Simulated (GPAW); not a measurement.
# PtSeS (1T monolayer): changed settings of a GW run in GPAW

A base run on PtSeS (1T monolayer), then changed inputs.

Program: GPAW 26.7.0. Level of theory: LDA and many-body steps on it, plane waves. Results are calculated unless marked as measured.

## (1) Starting point

The cell holds 3 atoms: 1 Pt, 1 S and 1 Se. Its edges and angles: a = 3.585 Å, b = 3.585 Å, c = 13.600 Å, α = 90.0°, β = 90.0°, γ = 120.0°. It derives from PtSeS. Vacuum lies along c.

Coordinates:

```xyz
3
Lattice="3.5848 0.0000 0.0000 -1.7924 3.1045 0.0000 0.0000 0.0000 13.6000" Properties=species:S:1:pos:R:3
Pt    0.0000    0.0000    6.8452
S     0.0000    2.0697    8.0327
Se    1.7924    1.0348    5.5221
```

The structure was relaxed with LDA. The runs that relaxed it are not among those shown. Spin-orbit coupling is left out unless a step names it.

## (2) Base

This step: GPAW 26.7.0; G0W0 on LDA, plane waves, PAW.

G0W0 replaces the xc potential by the self-energy, built once from these orbitals. Only a window of levels is corrected, while the sums run over the empty bands that the input names.

Contents of run.py:

```python
import json
import numpy as np
from gpaw.mpi import world
from gpaw.response.g0w0 import G0W0

gw = G0W0('full.gpw',
    filename='gw',
    kpts=[0, 4, 5, 6],
    bands=(12, 16),
    ecut=24,
    nbands=40,
    truncation='2D',
    integrate_gamma='sphere',
    q0_correction=True,
    frequencies={'type': 'nonlinear', 'domega0': 0.15, 'omega2': 15.0},
    eta=0.1,
    nblocksmax=True)
gw.calculate()
res = {mode: {k: v for k, v in r.items() if k != 'sigma_eskwn'}
       for mode, r in gw.all_results.items()}

if world.rank == 0:
    with open('result.json', 'w') as f:
        json.dump(res, f, default=lambda x: x.tolist())
```

The run is started by

```bash
$ mpirun -n 8 gpaw python run.py
```

Numbers of over 12 decimals in the logs are rounded to 6 here.

Output:

```text
Using integrator: PointIntegrator
NonLinearFrequencyDescriptor(from 0.000 to 73.866 eV, 163 points)
Nonperiodic BCs:  [False False  True]
Using integrator: PointIntegrator
NonLinearFrequencyDescriptor(from 0.000 to 73.866 eV, 163 points)
Nonperiodic BCs:  [False False  True]
Applying analytical 2D correction to W:
    Evaluating Gamma point contribution to W on a 13x13x1 grid
  ___  _ _ _
 |   || | | |
 | | || | | |
 |__ ||_____|
 |___|

BZ k-points: Symmetries present (total): 6

  [... matrices ...]
144 k-points: 12 x 12 x 1 Monkhorst-Pack grid + [1/24,1/24,0.000000]
19 k-points in the irreducible part of the Brillouin zone
       k-points in crystal coordinates                weights
   0:    -0.00000000   -0.00000000    0.00000000          1/144
   1:     0.08333333   -0.00000000    0.00000000          6/144
   2:     0.16666667   -0.08333333    0.00000000          6/144
   3:     0.16666667   -0.00000000    0.00000000          6/144
   4:     0.25000000   -0.08333333    0.00000000         12/144
   5:     0.25000000   -0.00000000    0.00000000          6/144
   6:     0.33333333   -0.16666667    0.00000000          6/144
   7:     0.33333333   -0.08333333    0.00000000         12/144
   8:     0.33333333   -0.00000000    0.00000000          6/144
   9:     0.33333333    0.33333333    0.00000000          2/144
          ...
  18:     0.50000000    0.50000000    0.00000000          3/144

Distributing spins, k-points and bands (1 x 4 x 4) over 2 processes
Number of blocks: 4

Quasi particle states:
k-points (IBZ indices): [0, 4, 5, 6]
Band range: (12, 16)
  [... matrices ...]
Computational parameters:
Plane wave cut-off: 24 eV
Number of bands: 40
Coulomb cutoff: 2D
Broadening: 0.1 eV

fxc modes: GW
Kernel: RPA
Using full-frequency real axis integration
Summing all q:

Calculating screened Coulomb potential
2D Coulomb truncation
NonLinearFrequencyDescriptor(from 0.000 to 73.866 eV, 163 points)
Removing empty qpoint cache files...

Calculating chi0 body with:
    Ground state adapter containing:
    Number of spins: 1
    Number of kpoints: 144
    Number of irreducible kpoints: 19
    Number of completely occupied states: 14
    Number of partially occupied states: 14
    Occupied states memory: 4.844970703125 M / cpu

    Linear response parametrization:
    q_c: [-2.0816681711721685e-17, -2.0816681711721685e-17, 0.0]
    Number of frequency points: 163
    Planewave cutoff: 24.0
    Number of bands: 40
    Number of planewaves: 53
    Broadening (eta): 0.1
    comm.size: 8
    kncomm.size: 2
    blockcomm.size: 4

    Memory estimate of potentially large arrays:
        chi0_wGG: 1.746624 M / cpu
Integrating chi0 body.

Symmetries of q_c:
    Direct symmetries (Uq -> q): 6
    Indirect symmetries (TUq -> q): 6
In total 12 allowed symmetries.

  [... matrices ...]
19 groups of equivalent kpoints. 86.805556% reduction.

Integral kind: spectral function
Integrating chi0 head and wings.

Symmetries of q_c:
    Direct symmetries (Uq -> q): 6
    Indirect symmetries (TUq -> q): 6
In total 12 allowed symmetries.

  [... matrices ...]
19 groups of equivalent kpoints. 86.805556% reduction.

Integral kind: spectral function wings

Calculating chi0 body with:
    Ground state adapter containing:
    Number of spins: 1
    Number of kpoints: 144
    Number of irreducible kpoints: 19
    Number of completely occupied states: 14
    Number of partially occupied states: 14
[... the further q-points ...]

Results:
f:      Occupation numbers
eps:     KS-eigenvalues [eV]
vxc:     KS vxc [eV]
exx:     Exact exchange [eV]
sigma:   Self-energies [eV]
dsigma:  Self-energy derivatives
Z:       Renormalization factors
qp:      QP-energies [eV]

k-point 0 (0): (-0.000, -0.000, 0.000)                GW
band       f     eps     vxc     exx   sigma  dsigma       Z      qp
                                                                   GW
  12   1.000  -1.369 -16.710 -18.153   2.146  -0.367   0.731  -0.854
  13   1.000  -1.369 -16.710 -18.153   2.146  -0.367   0.731  -0.854
  14   0.000   1.989 -21.179 -17.096  -1.957  -0.507   0.664   3.400
  15   0.000   1.989 -21.179 -17.097  -1.957  -0.507   0.664   3.400

k-point 1 (4): (0.250, -0.083, 0.000)                GW
band       f     eps     vxc     exx   sigma  dsigma       Z      qp
                                                                   GW
  12   1.000  -1.578 -19.305 -21.592   2.788  -0.372   0.729  -1.213
  13   1.000  -1.261 -17.954 -20.127   2.612  -0.382   0.724  -0.944
[...]
k-point 2 (5): (0.250, -0.000, 0.000)                GW
band       f     eps     vxc     exx   sigma  dsigma       Z      qp
                                                                   GW
[...]
k-point 3 (6): (0.333, -0.167, 0.000)                GW
band       f     eps     vxc     exx   sigma  dsigma       Z      qp
                                                                   GW
[...]
13   1.000  -1.247 -18.112 -20.259   2.608  -0.376   0.727  -0.912
  14   0.000   0.605 -19.047 -15.375  -1.709  -0.353   0.739   2.056
  15   0.000   0.784 -20.120 -16.248  -1.813  -0.361   0.735   2.297
```

Elapsed: 3.8 min, on 8 MPI ranks of Arm Neoverse V1, shared host; peak memory 4 GiB; 19 min of CPU time.

Numbers from this step:

```
G0W0 gap on the mesh                         : 2.538 eV
least direct G0W0 gap on the computed points : 2.830 eV
Z at the valence top                         : 0.7313
Z at the conduction bottom                   : 0.7483
starting gap on the mesh                     : 1.522 eV
k of the valence top                         : 0, 0, 0
k of the conduction bottom                   : 0.25, 0, 0
```

The gap on the mesh goes from 1.52 eV to 2.54 eV, a correction of +1.02 eV.

## (3) Response cutoff of 2 eV

Edit run.py of step 2 so:

```diff
@@ -9,4 +9,4 @@
     bands=(12, 16),
-    ecut=24,
-    nbands=40,
+    ecut=2,
+    nbands=34,
     truncation='2D',
```

The run is started by

```bash
$ mpirun -n 8 gpaw python run.py
```

Output:

```text

--- the script ended with ---
AssertionError
```

The job ended after 22 s (8 MPI ranks; peak memory 1.6 GiB).

The run stopped with an error after 22 s.

The fault put into this input: response cutoff of 2 eV.

## (4) The runs together

Times are wall times on 8 MPI ranks of Arm Neoverse V1, shared host, good to a factor of about two.

```
 run     mesh  bands  screening cutoff (eV)  DFT gap (eV)  gap on the mesh (eV)  direct (eV)     time
base  12×12×1     40                     24         1.522                 2.538        2.830  3.8 min
```

## (5) What came out

```json
{"base": "2.538 eV", "known limits": "not at the basis limit; no spin polarisation; d states lean on the start; no spin-orbit coupling"}
```

**Reading.** Bands and cutoff are finite, so the gap is not at the basis limit. The miss can reach some tenths of an eV and take either sign; the mesh is an error of its own. These stock PAW sets were not made for GW; the filled d or f shell of Se lies in the frozen core, which bears on start and correction. Mesh or cutoff lie under what a gap needs, so these runs test behaviour and cost; their gaps are not to be quoted. The runs have no spin polarisation. For a closed low-spin shell that is the natural state; where a d or f shell is open it is a constraint, and the gap is then not the crystal's own. With d states at the gap, one-shot GW leans hard on its start. The many-body steps are scalar-relativistic: spin-orbit coupling is not in them.

[Paths, hosts, dates, memory and timing lines, banners, echoed tables and standing remarks are left out of the program output.]

[Logs are printed without paths, hosts, clocks, repeated set-up lines and the standing remarks that a program may print on its own settings, such as how far it seeks lower states.]

[Runs of the session that timed out or met a known fault of the program may be left out.]

[Hosts, paths, dates, database ids (printed as entryN), source tags and the programs' standing remarks are cut or masked in the printed files.]
